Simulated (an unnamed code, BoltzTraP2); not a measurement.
# KNaBr2 (invented, CuAu-ordered zincblende type): band edges, effective masses and transport

Aim: where do the bands of KNaBr2 (invented, CuAu-ordered zincblende type) have their extrema, how heavy are electrons and holes, and what Seebeck coefficient follows?

Main program and level: unnamed code; DFT PBE, scalar-relativistic, plane waves, PAW.

Most raw output is cut from this account.

**1. Starting point**

It takes space group P-4m2 (No. 115, tetragonal). Conventional cell: a = 4.891 Å, b = 4.891 Å, c = 6.917 Å, α = 90.00°, β = 90.00°, γ = 90.00°. Nearest to Na lie 4 Br at 2.99 Å. Nearest to K lie 4 Br at 2.99 Å. Nearest to Br lie 2 K at 2.99 Å and 2 Na at 2.99 Å. Farther neighbours and most contacts between anions are not listed.

**2. A first look on a coarse mesh**

A coarse mesh with broad smearing shows cheaply whether there is a gap and how far the cell is from rest. The later settings follow from it.

File input.yaml:

```yaml
crystal:
  lattice:
    - [4.89081, 0.0, 0.0]
    - [0.0, 4.89081, 0.0]
    - [0.0, 0.0, 6.91666]
  atoms:
    - { symbol: Na, position: [0.0, 0.0, 0.0] }
    - { symbol: K, position: [0.5, 0.5, 0.5] }
    - { symbol: Br, position: [0.0, 0.5, 0.25] }
    - { symbol: Br, position: [0.5, 0.0, 0.75] }
kpoints:
  mp_grid: { grid: [4, 4, 4] }
hamiltonian:
  xc: pbe
scf:
  occupations: { method: gaussian, width: 0.1 }
output:
  forces: true
  stress: true
  eigenvalues: true
```

Run with:

```bash
dft run input.yaml --threads 2 --pin off --max-ram 5120MiB --backend cpu --events-out ev --progress --plain --runs-dir out
```

Elapsed: 2.3 s, on 2 threads of Arm Neoverse V2, shared host; peak memory 0.35 GiB; 4.4 s of CPU time.

A gap read on the k-mesh alone can miss the band edges.

This step gave:

- free energy: -8596.7455 eV
- pressure: 1.013 GPa
- energy per atom: -2149.1864 eV
- volume per atom: 41.36 Å³
- VBM k: 0, 0, -0.5
- CBM k: 0, 0, 0
- gap on the ground-state mesh: 4.227 eV
- direct gap on the ground-state mesh: 4.256 eV

Force by atom:

```
atom  x (eV/Å)  y (eV/Å)  z (eV/Å)   size
 Na1     0.000     0.000     0.000  0.000
  K2     0.000     0.000     0.000  0.000
 Br3     0.000     0.000    -0.666  0.666
 Br4     0.000     0.000     0.666  0.666
```

The cell starts compressed (1.0 GPa), and the mesh shows a gap of 4.23 eV.

**3. Rough relaxation**

The start is far from rest, so a rough relaxation on the coarse mesh comes first.

Changes to input.yaml since step 2:

```diff
@@ -20 +20,6 @@
   eigenvalues: true
+relax:
+  adjacent_minimum: "off"
+  f_tol: 0.05
+  max_steps: 80
+  cell: { stress_tol: 0.5 }
```

The job ended after 11 s (2 threads; peak memory 0.38 GiB; 22 s of CPU time).

The steps of the relaxation:

```
step  energy less that of the first step (eV)  largest force component (eV/Å)  pressure (GPa)  volume (Å³)
   1                                   0.0000                          0.6663            1.01       165.45
   2                                  -0.1726                          0.1298            0.14       171.57
   3                                  -0.1801                          0.0123            0.03       172.56
  4*                                  -0.1803                          0.0123            0.03       172.56
```

Relaxation steps marked * repeat the geometry before them on a plane-wave basis chosen anew for their cell, so energy and pressure can jump there.

Forces are held to the 8 operations that the run works with; a distortion that breaks them can't arise in this run.

```
conventional cell, symmetrised  before  after  change
                         a (Å)   4.891  4.955  +1.3 %
                         b (Å)   4.891  4.955  +1.3 %
                         c (Å)   6.917  7.029  +1.6 %
              volume (Å³/atom)   41.36  43.14  +4.3 %
```

The atoms that moved most (Å, as changes of fractional coordinates times the final cell):

```
atom     dx     dy      dz  length
 Br4  0.000  0.000   0.247   0.247
 Br3  0.000  0.000  -0.247   0.247
```

The relaxed structure:

```cif
data_structure
_symmetry_space_group_name_H-M 'P 1'
_symmetry_Int_Tables_number 1
_cell_length_a 4.9548
_cell_length_b 4.9548
_cell_length_c 7.0288
_cell_angle_alpha 90.000
_cell_angle_beta 90.000
_cell_angle_gamma 90.000
_cell_volume 172.56
loop_
_atom_site_label
_atom_site_type_symbol
_atom_site_fract_x
_atom_site_fract_y
_atom_site_fract_z
_atom_site_occupancy
Na1 Na 0.00000 0.00000 0.00000 1
K2 K 0.50000 0.50000 0.50000 1
Br3 Br 0.00000 0.50000 0.21484 1
Br4 Br 0.50000 0.00000 0.78516 1
```

This step gave:

| Item | Value |
| --- | --- |
| free energy | -8596.9258 eV |
| pressure | 0.03000 GPa |
| energy per atom | -2149.2314 eV |
| volume per atom | 43.14 Å³ |
| gap on the ground-state mesh | 4.109 eV |
| direct gap on the ground-state mesh | 4.125 eV |

The relaxation ends with a largest force component of 0.012 eV/Å and a pressure of 0.03 GPa.

**4. Relaxation**

Gaps and masses hang on the geometry, which is therefore relaxed at this level first.

File input.yaml:

```yaml
crystal:
  lattice:
    - [4.9548470719, 0.0, 0.0]
    - [0.0, 4.9548470719, 0.0]
    - [0.0, 0.0, 7.0287765699]
  atoms:
    - { symbol: Na, position: [0.0, 0.0, 0.0] }
    - { symbol: K, position: [0.5, 0.5, 0.5] }
    - { symbol: Br, position: [0.0, 0.5, 0.2148420304] }
    - { symbol: Br, position: [0.5, 0.0, 0.7851579696] }
kpoints:
  mp_grid: { grid: [6, 6, 4] }
hamiltonian:
  xc: pbe
scf:
  occupations: { method: gaussian, width: 0.02 }
output:
  forces: true
  stress: true
  eigenvalues: true
  write_density: true
  write_potential: true
  elf: true
  volumetric_format: npy
relax:
  adjacent_minimum: "off"
  f_tol: 0.005
  max_steps: 80
  cell: { stress_tol: 0.05 }
```

Wall time 15 s (2 threads); peak memory 0.42 GiB.

Little changed from the start: no atom moved by 0.005 Å and no cell edge by 0.1 %.

Numbers from this step:

| Property | Result |
| --- | --- |
| free energy | -8596.9260 eV |
| pressure | 0.01456 GPa |
| energy per atom | -2149.2315 eV |
| volume per atom | 43.19 Å³ |
| gap on the ground-state mesh | 4.105 eV |
| direct gap on the ground-state mesh | 4.121 eV |

Valence density in the ac plane at fractional y = 0.000, with atoms of Na and Br within 0.2 Å of it. It is the smooth field of the valence electrons, not physical close to the nuclei.

Values in e/Å³, 19 rows by 14 columns, each cell a mean:
```
12  5  0  0  0  0  0  0  0  0  0  0  1  8
 2  1  0  0  0  1  1  1  1  0  0  0  0  1
 0  0  0  0  0  1  1  1  1  1  0  0  0  0
 0  0  0  0  1  1  1  0  1  1  0  0  0  0
 0  0  0  0  1  1  1  1  1  1  0  0  0  0
 0  0  0  0  0  1  1  1  1  1  0  0  0  0
 0  0  0  0  0  0  1  1  0  0  0  0  0  0
 0  0  0  0  0  0  0  0  0  0  0  0  0  0
 0  0  0  0  0  0  0  0  0  0  0  0  0  0
 0  0  0  0  0  0  0  0  0  0  0  0  0  0
 0  0  0  0  0  0  0  0  0  0  0  0  0  0
 0  0  0  0  0  0  0  0  0  0  0  0  0  0
 0  0  0  0  0  0  0  0  0  0  0  0  0  0
 0  0  0  0  0  0  0  0  0  0  0  0  0  0
 0  0  0  0  0  0  0  0  0  0  0  0  0  0
 0  0  0  0  0  0  0  0  0  0  0  0  0  0
 0  0  0  0  0  0  0  0  0  0  0  0  0  0
 6  2  0  0  0  0  0  0  0  0  0  0  1  4
18  7  1  0  0  0  0  0  0  0  0  0  2 12
```
Columns run along a (5.0 Å), rows up along c (7.0 Å). Atoms in or near the plane, at fractional coordinates: Na at (0.00, 0.00), Br at (0.50, 0.79).

ELF in the ac plane at fractional y = 0.000, with atoms of Na and Br within 0.2 Å of it. It is the smooth field of the valence electrons, not physical close to the nuclei.

Ten even steps from '0' (0.00) to '9' (0.88), each cell a mean:
```
46205899872056
63038999996115
10169964798400
00489710399720
01589821499730
01479987998630
00368999987520
00146788875300
00013566542100
00000122210000
00000000000000
00000000000000
00000000000000
00000000000000
00000000000000
00000000000000
32000000000013
66200133210046
36401567640164
```
Columns run along a (5.0 Å), rows up along c (7.0 Å). Atoms in or near the plane, at fractional coordinates: Na at (0.00, 0.00), Br at (0.50, 0.79).

Electrostatic potential energy in the ac plane at fractional y = 0.000, with atoms of Na and Br within 0.2 Å of it. With pseudopotentials it is smooth inside the atoms' cores, unlike the true potential.

Ten even steps from '0' (-67 eV) to '9' (5 eV), each cell a mean:
```
04899999999972
68999876799987
99999510279999
99998200059999
99998300069999
99999732489999
99999988899999
99999999999999
99999999999999
99999999999999
99999999999999
99999999999999
99999999999999
99999999999999
99999999999999
99999999999999
88999999999998
36899999999984
03899999999960
```
Columns run along a (5.0 Å; values clipped at the 3rd and 97th percentile), rows up along c (7.0 Å). Atoms in or near the plane, at fractional coordinates: Na at (0.00, 0.00), Br at (0.50, 0.79).

**5. Tighter thresholds**

The runs that follow take small differences, which need a base closer to rest than an ordinary relaxation gives.

File input.yaml:

```yaml
crystal:
  lattice:
    - [4.9569137474, 0.0, 0.0]
    - [0.0, 4.9569137474, 0.0]
    - [0.0, 0.0, 7.0309587682]
  atoms:
    - { symbol: Na, position: [0.0, 0.0, 0.0] }
    - { symbol: K, position: [0.5, 0.5, 0.5] }
    - { symbol: Br, position: [0.0, 0.5, 0.2143272929] }
    - { symbol: Br, position: [0.5, 0.0, 0.7856727071] }
kpoints:
  mp_grid: { grid: [6, 6, 4] }
hamiltonian:
  xc: pbe
scf:
  occupations: { method: fixed }
output:
  forces: true
  stress: true
  eigenvalues: true
relax:
  adjacent_minimum: "off"
  f_tol: 0.001
  max_steps: 60
  cell: { stress_tol: 0.01 }
```

It took 19 s on 2 threads; peak memory 0.41 GiB; 37 s of CPU time.

Little changed from the start: no atom moved by 0.005 Å and no cell edge by 0.1 %.

This step gave:

| Property | Result |
| --- | --- |
| pressure | 7.78e-4 GPa |
| volume per atom | 43.24 Å³ |
| gap on the ground-state mesh | 4.102 eV |
| direct gap on the ground-state mesh | 4.118 eV |

**6. Bands over the whole zone**

Transport needs the bands over the whole zone. They are solved at fixed density on 12×12×8 points, with empty bands.

File input.yaml:

```yaml
crystal:
  lattice:
    - [4.9596035585, 0.0, 0.0]
    - [0.0, 4.9596035585, 0.0]
    - [0.0, 0.0, 7.0313636095]
  atoms:
    - { symbol: Na, position: [0.0, 0.0, 0.0] }
    - { symbol: K, position: [0.5, 0.5, 0.5] }
    - { symbol: Br, position: [0.0, 0.5, 0.2140584013] }
    - { symbol: Br, position: [0.5, 0.0, 0.7859415987] }
kpoints:
  mp_grid: { grid: [6, 6, 4] }
  band_path:
    path:
      - [[0.0, 0.0, 0.0], [0.0, 0.5, 0.0], [0.5, 0.5, 0.0], [0.0, 0.0, 0.0], [0.0, 0.0, 0.5], [0.0, 0.5, 0.5], [0.5, 0.5, 0.5], [0.0, 0.0, 0.5]]
      - [[0.0, 0.5, 0.0], [0.0, 0.5, 0.5]]
      - [[0.5, 0.5, 0.0], [0.5, 0.5, 0.5]]
    npoints: 8
hamiltonian:
  xc: pbe
scf:
  occupations: { method: gaussian, width: 0.01 }
  n_extra_bands: 10
output:
  eigenvalues: true
  boltztrap: { nscf_kmesh: [12, 12, 8] }
checkpoint:
  read: start.run
  write: ck
  compress: false
  write_wavefunctions: false
  write_every: 100000
```

It took 34 s on 2 threads; peak memory 0.55 GiB.

This step gave:

```yaml
free_energy: -8596.9263 eV
energy_per_atom: -2149.2316 eV
gap_on_the_ground_state_mesh: 4.101 eV
direct_gap_on_the_ground_state_mesh: 4.117 eV
```

The electronic bands at the labelled points (eV, zero at the Fermi level of the run; v1 is the highest filled band, c1 the lowest empty one):

```
    point     v4     v3     v2     v1    c1    c2    c3    c4
        Γ  -2.34  -2.11  -2.07  -2.07  2.05  3.94  5.26  6.33
  halfway  -2.30  -2.27  -2.12  -2.07  2.77  4.37  5.39  5.98
        X  -2.28  -2.26  -2.26  -2.07  4.14  4.31  5.22  5.57
  halfway  -2.39  -2.31  -2.24  -2.07  4.21  4.22  5.24  5.71
        M  -2.38  -2.27  -2.27  -2.07  4.08  4.08  4.76  6.23
  halfway  -2.42  -2.37  -2.16  -2.06  3.34  4.50  5.50  5.72
        Γ  -2.34  -2.11  -2.07  -2.07  2.05  3.94  5.26  6.33
  halfway  -2.35  -2.23  -2.06  -2.06  2.44  3.95  5.28  6.00
        Z  -2.35  -2.35  -2.05  -2.05  3.33  3.34  5.35  5.95
  halfway  -2.31  -2.21  -2.09  -2.06  3.63  3.88  5.59  5.75
        R  -2.26  -2.16  -2.08  -2.07  4.00  4.66  5.18  5.42
  halfway  -2.46  -2.24  -2.20  -2.12  4.59  4.82  4.89  5.37
        A  -2.45  -2.30  -2.29  -2.29  4.49  4.49  4.98  6.38
  halfway  -2.47  -2.27  -2.13  -2.08  4.09  4.29  5.51  5.58
        Z  -2.35  -2.35  -2.05  -2.05  3.33  3.34  5.35  5.95
jump to X  -2.28  -2.26  -2.26  -2.07  4.14  4.31  5.22  5.57
  halfway  -2.26  -2.21  -2.15  -2.07  4.08  4.46  5.17  5.48
        R  -2.26  -2.16  -2.08  -2.07  4.00  4.66  5.18  5.42
jump to M  -2.38  -2.27  -2.27  -2.07  4.08  4.08  4.76  6.23
  halfway  -2.45  -2.28  -2.28  -2.15  4.26  4.26  4.86  6.29
        A  -2.45  -2.30  -2.29  -2.29  4.49  4.49  4.98  6.38
```

On this path the gap is indirect, 4.10 eV, with the valence top at Z and the conduction bottom at Γ. The least direct gap is 4.12 eV.

**7. Search between mesh points**

An extremum need not lie on a mesh point. Small steps around each candidate give slope and curvature, and a Newton step moves towards the true extremum.

input.yaml, the sections that differ from step 6:

```yaml
kpoints:
  mp_grid: { grid: [6, 6, 4] }
output:
  eigenvalues: true
  eigenstates:
    kpoints:
      - [0.25, 0.25, 0.0]
      - [0.291666667, 0.25, 0.0]
      - [0.25, 0.291666667, 0.0]
      - [0.25, 0.25, 0.059071956]
      - [0.279462783, 0.279462783, 0.0]
      - [0.279462783, 0.220537217, 0.0]
      - [0.279462783, 0.25, 0.041770181]
      - [0.279462783, 0.25, -0.041770181]
      - [0.25, 0.279462783, 0.041770181]
      - [0.25, 0.279462783, -0.041770181]
      - [0.208333333, 0.25, 0.0]
      - [0.25, 0.208333333, 0.0]
      - [0.25, 0.25, -0.059071956]
      - [0.220537217, 0.220537217, 0.0]
      - [0.220537217, 0.279462783, 0.0]
      - [0.220537217, 0.25, -0.041770181]
      - [0.220537217, 0.25, 0.041770181]
      - [0.25, 0.220537217, -0.041770181]
      - [0.25, 0.220537217, 0.041770181]
# crystal, hamiltonian, scf, checkpoint: as in step 6
```

The job ended after 8.4 s (2 threads; peak memory 0.4 GiB).

**8. Locating the extrema**

input.yaml, the sections that differ from step 7:

```yaml
output:
  eigenvalues: true
  eigenstates:
    kpoints:
      - [0.244983516, 0.244983516, 0.0]
      - [0.258872405, 0.244983516, 0.0]
      - [0.244983516, 0.258872405, 0.0]
      - [0.244983516, 0.244983516, 0.019690652]
      - [0.254804444, 0.254804444, 0.0]
      - [0.254804444, 0.235162589, 0.0]
      - [0.254804444, 0.244983516, 0.013923394]
      - [0.254804444, 0.244983516, -0.013923394]
      - [0.244983516, 0.254804444, 0.013923394]
      - [0.244983516, 0.254804444, -0.013923394]
      - [0.231094627, 0.244983516, 0.0]
      - [0.244983516, 0.231094627, 0.0]
      - [0.244983516, 0.244983516, -0.019690652]
      - [0.235162589, 0.235162589, 0.0]
      - [0.235162589, 0.254804444, 0.0]
      - [0.235162589, 0.244983516, -0.013923394]
      - [0.235162589, 0.244983516, 0.013923394]
      - [0.244983516, 0.235162589, -0.013923394]
      - [0.244983516, 0.235162589, 0.013923394]
# crystal, kpoints, hamiltonian, scf, checkpoint: as in step 7
```

Wall time 8.3 s (2 threads); peak memory 0.4 GiB.

**9. Effective masses**

Central differences along 13 directions give the curvature at each extremum. Two step lengths are used, which the caption names.

input.yaml, the sections that differ from step 8:

```yaml
output:
  eigenvalues: true
  eigenstates:
    kpoints:
      - [0.0, 0.0, 0.0]
      - [0.006314763, 0.0, 0.0]
      - [0.0, 0.006314763, 0.0]
      - [0.0, 0.0, 0.00895261]
      - [0.004465212, 0.004465212, 0.0]
      - [0.004465212, -0.004465212, 0.0]
      - [0.004465212, 0.0, 0.006330451]
      - [0.004465212, 0.0, -0.006330451]
      [... 151 more points cut here ...]
# crystal, kpoints, hamiltonian, scf, checkpoint: as in step 8
```

Wall time 32 s (2 threads); peak memory 0.58 GiB; 63 s of CPU time.

This step gave:

```
gap                             : 4.101 eV
least direct gap at the extrema : 4.117 eV
```

Principal masses from central differences at 0.008 and 0.03 1/Å; none where several bands meet, where no mass tensor could be fitted or where the gap at the point is too small for a parabola. Band extrema:

```
      band     point      k1      k2    k3  valleys in the zone  degeneracy  E - E_VBM (eV)  direct gap there (eV)  m1 (m_e)  m2 (m_e)  m3 (m_e)  DOS mass of one valley (m_e)  conductivity mass (m_e)  non-parabolicity (1/eV)
conduction         Γ       0       0     0                    1           1           4.101                  4.117     0.457     0.457     0.462                         0.459                    0.459                        -
   valence         Z       0       0  -0.5                    1           2               0                  5.384         -         -         -                             -                        -                        -
   valence  Γ-M 0.49  0.2451  0.2451     0                    4           1         -0.0061                  5.358        10      12.7      23.7                          14.5                     13.6                        -
```

Cartesian directions of the cell. Directional masses, by row:

```
      band     point  branch from the edge  offset from the edge (eV)  m along 100 (m_e)  m along 010 (m_e)  m along 001 (m_e)  m along 110 (m_e)  m along 101 (m_e)  m along 011 (m_e)  m along 111 (m_e)
conduction         Γ                     1                          0              0.457              0.457              0.462              0.457               0.46               0.46              0.459
   valence         Z                     1                          0               47.2               47.2               20.7               11.1               28.8               28.8                 13
   valence         Z                     2                          0               3.85               3.85               20.7               5.21               6.47               6.47               6.95
   valence  Γ-M 0.49                     1                          0               14.1               14.1               12.8               23.9               13.4               13.4               18.4
   valence  Γ-M 0.49                     2                     0.1027               22.2               22.2                  -               17.6               43.8               43.8               26.1
```

Band alignment, in eV, zero at the valence-band maximum:

```
                  energy (eV)
    conduction Γ         4.10
       valence Z         0.00
       valence Z         0.00
valence Γ-M 0.49        -0.01
valence Γ-M 0.49        -0.11
```

The refined gap is 4.101 eV, within a few meV of the value on the ground-state mesh.

[end of part 1 of 3]

[Launcher and loader lines and one remark on files are left out of these logs.]

[Logs are printed without paths, hosts, clocks, repeated set-up lines and the standing remarks that a program may print on its own settings, such as how far it seeks lower states.]

[Hosts, paths, dates, database ids (printed as entryN), source tags and the programs' standing remarks are cut or masked in the printed files.]
